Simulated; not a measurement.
# How the conductance of NbN/AlN/NbN changes with thickness, part 3 of 7

Aim: the conductance of NbN/AlN/NbN junctions as the barrier thickens. Both electrodes are NbN rock salt(111); the barrier is AlN wurtzite(0001) (whole bilayers). In the first transport cell, after relaxation, the nearest pair of electrode and barrier is Nb–N at 2.12 Å, along the normal, at the lower face and Nb–N at 2.92 Å, along the normal, at the upper one. All share a net of side 3.125 Å, which strains the lower electrode by +0.0 % and the barrier by -0.2 %, against typed lattice constants near PBE's. The first steps treat the bulk electrodes alone.

PBE DFT, plane waves, PAW files (the session's first sound run).

So far. Step 3 (Relaxing the interfaces): The largest force component on a free atom ends at 0.037 eV/Å. The work functions of the outer faces are 5.91 and 5.63 eV.

**4. Transmission over a wide range of energy**

This step: PBE DFT, plane waves, PAW files; ballistic transmission by layer matching between semi-infinite leads.

System of this step: NbN/AlN/NbN. The cell holds 38 atoms: 16 Nb, 18 N and 4 Al. Cell: a = 3.125 Å, b = 3.125 Å, c = 62.252 Å, α = 90.0°, β = 90.0°, γ = 120.0°. Regions: left electrode, 15 atoms (8 Nb and 7 N); barrier, 8 atoms (4 N and 4 Al); right electrode, 15 atoms (8 Nb and 7 N). Vacuum lies along c.

The relaxed core is set between ideal electrode layers (this cell holds 8 atomic planes between the electrodes; where that differs from the relaxed slab, whole periods were copied in or cut out without a new relaxation), which the solver continues as semi-infinite leads. A wide energy window on a coarse mesh (12×12) shows where the Fermi level lies against the barrier's bands; the projected density of states shows how far the metals' states reach in.

File input.yaml:

```yaml
crystal:
  lattice:
    - [3.125, 0.0, 0.0]
    - [-1.5625, 2.7063293868, 0.0]
    - [0.0, 0.0, 62.2519120014]
  atoms:
    - { symbol: Nb, position: [0.33333333, 0.66666667, 0.1124463454] }
    - { symbol: "N", position: [0.66666667, 0.33333333, 0.1329519643] }
    - { symbol: Nb, position: [0.0, 0.0, 0.1534575833] }
    - { symbol: "N", position: [0.33333333, 0.66666667, 0.1739632022] }
    - { symbol: Nb, position: [0.66666667, 0.33333333, 0.1944688211] }
    - { symbol: "N", position: [0.0, 0.0, 0.21497444] }
    - { symbol: Nb, position: [0.33333333, 0.66666667, 0.2354800589] }
    - { symbol: "N", position: [0.66666667, 0.33333333, 0.2559856778] }
    - { symbol: Nb, position: [0.0, 0.0, 0.2764912968] }
    - { symbol: "N", position: [0.33333333, 0.66666667, 0.2969969157] }
    - { symbol: Nb, position: [0.66666667, 0.33333333, 0.3175025346] }
    - { symbol: "N", position: [0.0, 0.0, 0.3380081535] }
    - { symbol: Nb, position: [0.33333333, 0.66666667, 0.3585137724] }
    - { symbol: "N", position: [0.66666667, 0.33333333, 0.3790193914] }
    - { symbol: Nb, position: [0.0, 0.0, 0.3997396223] }
    - { symbol: "N", position: [0.0, 0.0, 0.433803115] }
    - { symbol: Al, position: [0.33333333, 0.66666667, 0.4424141092] }
    - { symbol: "N", position: [0.33333333, 0.66666667, 0.4735108549] }
    - { symbol: Al, position: [0.0, 0.0, 0.482669852] }
    - { symbol: "N", position: [0.0, 0.0, 0.5137123972] }
    - { symbol: Al, position: [0.33333333, 0.66666667, 0.5228955325] }
    - { symbol: "N", position: [0.33333333, 0.66666667, 0.5539036979] }
    - { symbol: Al, position: [0.0, 0.0, 0.5636254364] }
    - { symbol: Nb, position: [0.33333333, 0.66666667, 0.6008661718] }
    - { symbol: "N", position: [0.66666667, 0.33333333, 0.6209806086] }
    - { symbol: Nb, position: [0.0, 0.0, 0.6414862276] }
    - { symbol: "N", position: [0.33333333, 0.66666667, 0.6619918465] }
    - { symbol: Nb, position: [0.66666667, 0.33333333, 0.6824974654] }
    - { symbol: "N", position: [0.0, 0.0, 0.7030030843] }
    - { symbol: Nb, position: [0.33333333, 0.66666667, 0.7235087032] }
    - { symbol: "N", position: [0.66666667, 0.33333333, 0.7440143222] }
    - { symbol: Nb, position: [0.0, 0.0, 0.7645199411] }
    - { symbol: "N", position: [0.33333333, 0.66666667, 0.78502556] }
    - { symbol: Nb, position: [0.66666667, 0.33333333, 0.8055311789] }
    - { symbol: "N", position: [0.0, 0.0, 0.8260367978] }
    - { symbol: Nb, position: [0.33333333, 0.66666667, 0.8465424167] }
    - { symbol: "N", position: [0.66666667, 0.33333333, 0.8670480357] }
    - { symbol: Nb, position: [0.0, 0.0, 0.8875536546] }
kpoints:
  mp_grid: { grid: [12, 12, 1] }
scf:
  occupations: { method: fermi_dirac, width: 0.1 }
  max_iter: 150
hamiltonian:
  xc: pbe
output:
  transmission:
    kmesh: [12, 12]
    e_range: [-2.5, 2.5]
    de: 0.1
    leads: [[6, 8], [30, 32]]
  dos: { projected: true, e_range: [-6, 5], de: 0.05 }
  write_potential: true
  write_density: true
  volumetric_format: npy
  elf: true
```

On the command line:

```console
dft run input.yaml --threads 4 --pin off --max-ram 12288MiB --backend cpu --events-out ev --progress --plain --runs-dir out
```

Numbers of over 12 decimals in the logs are rounded to 6 here.

The program printed:

```text
[...]
Crystal: 38 atoms, lattice volume = 526.482 Å³
Basis set: ecut = 420 eV, 10205 PW (Γ)
Bands: 193, of which v1, the nominal top of the filled ones, is band 155 counted from 1 (154 counted from 0)
Symmetry: 6 space group operations
[...]
k-points: 19 of 144 (time reversal used)
[...]
SCF iter   1: F=—  HF=-81933.215624 eV  |F-HF|=—  |Δ(HF+E_count)|=         —  Δρ=8.52e-3  dr2=1.33e1  ethr=1.77e-3  ⟨swp⟩=8.3  Hψ=17427  notcnv=0
[...]
SCF iter   9: F=-81933.051657 eV  HF=-81933.051657 eV  |F-HF|=6.64e-8  |Δ(HF+E_count)|=   7.87e-9  Δρ=2.51e-6  dr2=8.50e-8  ethr=3.23e-11  ⟨swp⟩=9.2  Hψ=12039  notcnv=0
SCF 1 converged in 9 iterations: F = -81933.051657 eV  dr2 = 8.50e-8
[...]
transmission: 101 of 1007 steps passed
transmission: 203 of 1007 steps passed
[...]
transmission: 1007 of 1007 steps passed
WARN: The output density's exchange-correlation potential varies sharply where the density is thin. Do not read a vacuum level from v_tot or v_xc, or from such a field of the output density. On a cell that repeats whose density bears no net charge and no dipole along the vacuum's axis use v_es (v_loc + v_h of the components); under efield.dipole_correction with no amplitude use v_es + v_field, which holds any externa [...]
SCF converged after 9 iterations
Free energy (F): -81933.051657 eV
[...]
Internal energy: -81932.437981 eV  (E = F + TS)
E sigma→0 (E₀):  -81932.744819 eV
Entropy (-TS):   -0.613676 eV (-16.149 meV/atom)
Fermi energy:    13.422787 eV
[...]
--- Band table (eV; the first three rows and the last of 19) ---
  k-point 0: bands = [... 151 lower, 12.3591, 12.3764, 12.3764, 12.4087, 12.6480, 12.6643, 12.6906, 12.7969, ... 34 higher]
  k-point 1: bands = [... 151 lower, 12.4258, 12.5406, 12.5638, 12.5699, 12.6781, 12.7053, 12.8183, 12.8860, ... 34 higher]
  k-point 2: bands = [... 151 lower, 12.5597, 12.5865, 12.6917, 12.9357, 12.9716, 13.0040, 13.0401, 13.0887, ... 34 higher]
  k-point 18: bands = [... 151 lower, 13.1919, 13.1995, 13.2178, 13.5098, 13.5866, 13.7271, 13.8672, 13.8881, ... 34 higher]
--- Transmission ---
  basis      : 73 plane waves across, 53 finite elements along
  points     : 19, standing for a mesh of 12 x 12
  energies   : 51 from -2.500000 to 2.500000 eV about the Fermi level, 0.100000 eV apart; the leads are filled to 0.000000 eV, and channels, transmission and decay are at 0.000000 eV
  crystal 0  : Nb1N1, at the sites [6, 8], period 2.5530 Å, over 17.87 Å; its Hamiltonian steps by up to 17.3 meV
    offset         : up to 0.0000 Å between an atom of the period and one for which it stands
    channels       : 1.847222e0 a spin
    conductance    : none, the energies end too early or step too widely for 300 K: set another output.transmission.e_range or a lower de, or, where they end at an eighth of basis.ecutwfc, a higher one
    slowest decay  : 0.0357 /Å at (0.3333, 0.3333)
  crystal 1  : N1Nb1, at the sites [30, 32], period 2.5530 Å, over 17.87 Å; its Hamiltonian steps by up to 15.6 meV
[...]
channels       : 1.763889e0 a spin
[...]
slowest decay  : 0.0006 /Å at (0.2500, 0.1667)
  junction   : crystal 0 to crystal 1, 17.09 to 45.17 Å
    transmission   : 1.267786e-3 a spin
[...]
```

It took 3 min on 4 threads of Arm Neoverse V1, shared host; peak memory 3.4 GiB; 12 min of CPU time.

Reading the cycles: dr2 is the Hartree energy of the density residual (eV), the measure of convergence; HF is the Harris–Foulkes estimate of the energy, which meets the free energy F at convergence.

This step gave:

```
free energy                                         : -81933.0517 eV
Fermi energy                                        : 13.42 eV
level to which the leads are filled                 : 0 eV from the Fermi level
transmission at the Fermi level (a spin, zone mean) : 0.001268
channels of the lower lead                          : 1.847
channels of the upper lead                          : 1.764
potential step in the lower lead                    : 17.3 meV
potential step in the upper lead                    : 15.6 meV
```

One spin. The transmission, zone mean by energy, zero at the Fermi level:

energy (eV), transmission, zone mean and a bar:
```
    -2.50    0.00188 ######
    -2.40    0.00146 ####
    -2.20    0.00317 ###########
    -2.10    0.00651 #######################
    -2.00    0.00843 ##############################
    -1.80    0.00215 #######
    -1.70    0.00106 ###
    -1.60    0.00047 #
    -1.40    0.00051 #
    -1.30    0.00046 #
    -1.10    0.00044 
    -1.00    0.00057 #
    -0.90    0.00047 #
    -0.70    0.00048 #
    -0.60    0.00071 #
    -0.50    0.00071 #
    -0.30    0.00083 ##
    -0.20    0.00070 #
    -0.10    0.00070 #
     0.00    0.00127 ####
     0.10    0.00086 ##
     0.20    0.00072 #
     0.30    0.00055 #
     0.50    0.00046 #
     0.60    0.00044 
     0.70    0.00042 
     0.90    0.00032 
     1.00    0.00036 
     1.10    0.00040 
     1.30    0.00051 #
     1.40    0.00080 ##
     1.60    0.00072 #
     1.70    0.00057 #
     1.80    0.00148 ####
     2.00    0.00069 #
     2.10    0.00053 #
     2.20    0.00047 #
     2.40    0.00044 
     2.50    0.00039
```

One spin. The open channels, zone mean by energy, zero at the Fermi level:

| energy (eV) | lower lead | upper lead |
| --- | --- | --- |
| -2.50 | 0.729 | 0.729 |
| -2.30 | 0.729 | 0.729 |
| -2.00 | 0.938 | 0.938 |
| -1.80 | 1.04 | 1.04 |
| -1.50 | 1.25 | 1.25 |
| -1.30 | 1.33 | 1.33 |
| -1.10 | 1.33 | 1.33 |
| -0.80 | 1.54 | 1.54 |
| -0.60 | 1.67 | 1.67 |
| -0.40 | 1.83 | 1.83 |
| -0.10 | 1.97 | 1.97 |
| 0.00 | 1.85 | 1.76 |
| 0.10 | 1.93 | 1.93 |
| 0.40 | 2.01 | 2.01 |
| 0.60 | 2.06 | 2.06 |
| 0.80 | 2.35 | 2.35 |
| 1.10 | 2.43 | 2.43 |
| 1.30 | 2.56 | 2.64 |
| 1.50 | 2.58 | 2.58 |
| 1.80 | 2.52 | 2.52 |
| 2.00 | 2.24 | 2.24 |
| 2.30 | 1.74 | 1.74 |
| 2.50 | 1.62 | 1.62 |

Transmission over k1 and k2. At 0.0000 eV from the Fermi level.

Ten even steps from '0' (0.00 × 1e-3) to '9' (5.43 × 1e-3):
```
090000905225
900000009202
200211200222
900110110095
000101101000
090211211209
000010110100
959001101100
222200211200
920290000000
052250900009
009290009290
```
Columns: k1 (b1) from -0.5 to 0.417; rows upwards: k2 (b2) from -0.5 to 0.417.

Open channels of the lower lead over k1 and k2. At 0.0000 eV from the Fermi level.

Values, 12 rows by 12 columns:
```
1.00 1.00 2.00 1.00 1.00 2.00 1.00 1.00 1.00 2.00 2.00 1.00
1.00 2.00 1.00 2.00 1.00 2.00 1.00 2.00 1.00 2.00 0.00 2.00
2.00 1.00 2.00 3.00 3.00 3.00 3.00 2.00 1.00 2.00 2.00 2.00
1.00 1.00 1.00 3.00 3.00 3.00 3.00 3.00 1.00 1.00 1.00 1.00
1.00 2.00 2.00 3.00 3.00 4.00 4.00 3.00 3.00 2.00 2.00 1.00
1.00 1.00 1.00 3.00 3.00 4.00 5.00 4.00 3.00 3.00 1.00 1.00
1.00 1.00 2.00 2.00 3.00 3.00 4.00 4.00 3.00 3.00 2.00 2.00
1.00 1.00 1.00 1.00 1.00 3.00 3.00 3.00 3.00 3.00 1.00 1.00
2.00 2.00 2.00 2.00 1.00 2.00 3.00 3.00 3.00 3.00 2.00 1.00
1.00 2.00 0.00 2.00 1.00 2.00 1.00 2.00 1.00 2.00 1.00 2.00
1.00 1.00 2.00 2.00 1.00 1.00 1.00 2.00 1.00 1.00 2.00 1.00
1.00 1.00 1.00 2.00 1.00 1.00 1.00 1.00 1.00 2.00 1.00 1.00
```
Columns: k1 (b1) from -0.5 to 0.417; rows upwards: k2 (b2) from -0.5 to 0.417.

Projected DOS an atom over height of the atomic layer and energy from the Fermi level. Layers: Nb N Nb N Nb N Nb N Nb N Nb N Nb N Nb N Al N Al N Al N Al Nb N Nb N Nb N Nb N Nb N Nb N Nb N Nb; projections on atoms miss part of the total, and the computed bands can run out at the top of the range; a column is the mean of 3 neighbouring layers, the last of those left over.

Ten even steps from '0' (0.01 states/eV) to '9' (1.71 states/eV), each cell a mean:
```
6464600246464
9585600358596
7363500346366
5343400335355
5242400224244
4232400223233
5232400223236
4121300112126
3121300112124
3121200002113
2121200211122
1010100511111
1010110210011
1000142211010
0000183200000
0000054300000
0000043200000
0101032200100
1212232321221
2323321232323
4434421343435
6888621288967
```
Columns: height of the atomic layer (Å) from 8.28 to 54.6 (not evenly spaced); rows upwards: energy from the Fermi level (eV) from -6 to 2.2.

Electrostatic potential energy in the ca plane at fractional y = 0.000, with atoms of Nb and N and Al within 0.2 Å of it. With pseudopotentials it is smooth inside the atoms' cores, unlike the true potential.

Values in eV, 5 rows by 16 columns, each cell a mean:
```
 11  -9  -8  11   9 -38 -22  -9  -6  13   1   0  -9  -5  13   1
  3   8   8   3  11   2   6  13   8  13   9   9  13   8  13  10
 -4   6   6  -4  10  11  13  13   4  12  13  14  13   4  12  13
  6   7   7   6  11 -10  -1  10   8  13   6   5  10   8  13   6
 12 -18 -17  12   8 -45 -28 -18 -13  13   1   1 -19 -13  13   1
```
Columns run along c (16.0 Å, from fractional 0.31 to 0.57 of the cell; values clipped at the 3rd and 97th percentile), rows up along a (3.1 Å). Atoms in or near the plane, at fractional coordinates: N at (0.34, 0.00), Nb at (0.40, 0.00), N at (0.43, 0.00), Al at (0.48, 0.00), N at (0.51, 0.00), Al at (0.56, 0.00).

Valence density in the ca plane at fractional y = 0.000, with atoms of Nb and N and Al within 0.2 Å of it. It is the smooth field of the valence electrons, not physical close to the nuclei.

Ten even steps from '0' (0.1 e/Å³) to '9' (5.0 e/Å³), each cell a mean:
```
00014641000001599621366200000000014652000000
00001210000000244200122100000000001220000000
00000000000000000000000000000000000000000000
11100000111010000000000000000000000000000000
01100000110000000000000000000000000000000000
00000100000000112100011000000000000110000000
00013431000001378410244100000000012431000000
00025752000001799721476300000000025762000000
```
Columns run along c (16.0 Å, from fractional 0.31 to 0.57 of the cell), rows up along a (3.1 Å). Atoms in or near the plane, at fractional coordinates: N at (0.34, 0.00), Nb at (0.40, 0.00), N at (0.43, 0.00), Al at (0.48, 0.00), N at (0.51, 0.00), Al at (0.56, 0.00).

ELF in the ca plane at fractional y = 0.000, with atoms of Nb and N and Al within 0.2 Å of it. It is the smooth field of the valence electrons, not physical close to the nuclei.

Ten even steps from '0' (0.02) to '9' (0.88), each cell a mean:
```
20100005985686201000069865321158577311124874
21355213689985113542257532112225773122112588
12578731256763136776333222214531212453122134
14678741011211246876322134314753124663134211
13678741124431146886322223214642113563133122
11467622478984124774345321113322542232111367
20121004898896102210068753222137886212113788
30000006982386200000069976421168258411125851
```
Columns run along c (16.0 Å, from fractional 0.45 to 0.71 of the cell), rows up along a (3.1 Å). Atoms in or near the plane, at fractional coordinates: Al at (0.48, 0.00), N at (0.51, 0.00), Al at (0.56, 0.00), Nb at (0.64, 0.00), N at (0.70, 0.00).

At the Fermi level the transmission is 0.0013, as a zone mean for one spin on this coarse mesh. At the Fermi level the layers of this cell's barrier hold from 0.0054 to 0.10 states an eV and atom. In the worse lead the potential repeats within 17 meV, which the program lets pass.

[end of part 3 of 7]

[Logs are printed without paths, hosts, clocks, repeated set-up lines and the standing remarks that a program may print on its own settings, such as how far it seeks lower states.]

[Hosts, paths, dates, database ids (printed as entryN), source tags and the programs' standing remarks are cut or masked in the printed files.]
